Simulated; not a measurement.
The system is armchair WS2 nanoribbon (N = 5, bare edges).

The cell holds 15 atoms: 5 W and 10 S. Its edges and angles: a = 13.360 Å, b = 10.140 Å, c = 5.461 Å, α = 90.0°, β = 90.0°, γ = 90.0°. Vacuum lies along a and b. The structure's axis is c.

```xyz
15
Lattice="13.3600 0.0000 0.0000 0.0000 10.1400 0.0000 0.0000 0.0000 5.4608" Properties=species:S:1:pos:R:3
W     3.7558    5.0700    0.1857
W     6.6800    5.0700    5.3750
W     9.6042    5.0700    0.1857
S     3.3824    6.6695    1.7668
S     3.3824    3.4705    1.7668
S     6.6800    6.5605    1.8333
S     6.6800    3.5795    1.8333
S     9.9776    6.6695    1.7668
S     9.9776    3.4705    1.7668
W     4.9731    5.0700    2.7858
W     8.3869    5.0700    2.7858
S     5.1023    6.7066    4.4986
S     5.1023    3.4334    4.4986
S     8.2577    6.7066    4.4986
S     8.2577    3.4334    4.4986
```

Method: DFT PBE, plane waves, PAW; bands of a perfect wire. Settings: cutoff 420 eV, 1×1×15 k-mesh, Fermi-Dirac occupations, smearing width 0.05 eV, PAW set soft 2. Spin-orbit coupling is left out.

Q: What does the calculation give for the electronic bands?

The 130 valence electrons fill 65 bands exactly, which allows a gap. On this path the gap is indirect, 0.45 eV, with the valence top between Γ and Z and the conduction bottom at Γ. The least direct gap is 0.52 eV.

The electronic bands at the labelled points (eV, zero at the Fermi level; v1 is the highest filled band, c1 the lowest empty one):

```csv
point,v4,v3,v2,v1,c1,c2,c3,c4
Γ,-0.80,-0.72,-0.46,-0.34,0.18,0.39,0.51,0.60
halfway,-0.91,-0.64,-0.32,-0.32,0.44,0.62,0.62,0.63
Z,-0.92,-0.57,-0.31,-0.28,0.41,0.62,0.79,0.89
```

Run time: 57 s on 4 threads of Intel Xeon Platinum 8375C at 2.90GHz (Ice Lake), shared host (SCF, bands and DOS, PBE, WS2, 15 atoms, k-mesh 1×1×15, cutoff 420 eV).

[Logs are printed without paths, hosts, clocks, repeated set-up lines and the standing remarks that a program may print on its own settings, such as how far it seeks lower states.]

[Hosts, paths, dates, database ids (printed as entryN), source tags and the programs' standing remarks are cut or masked in the printed files.]
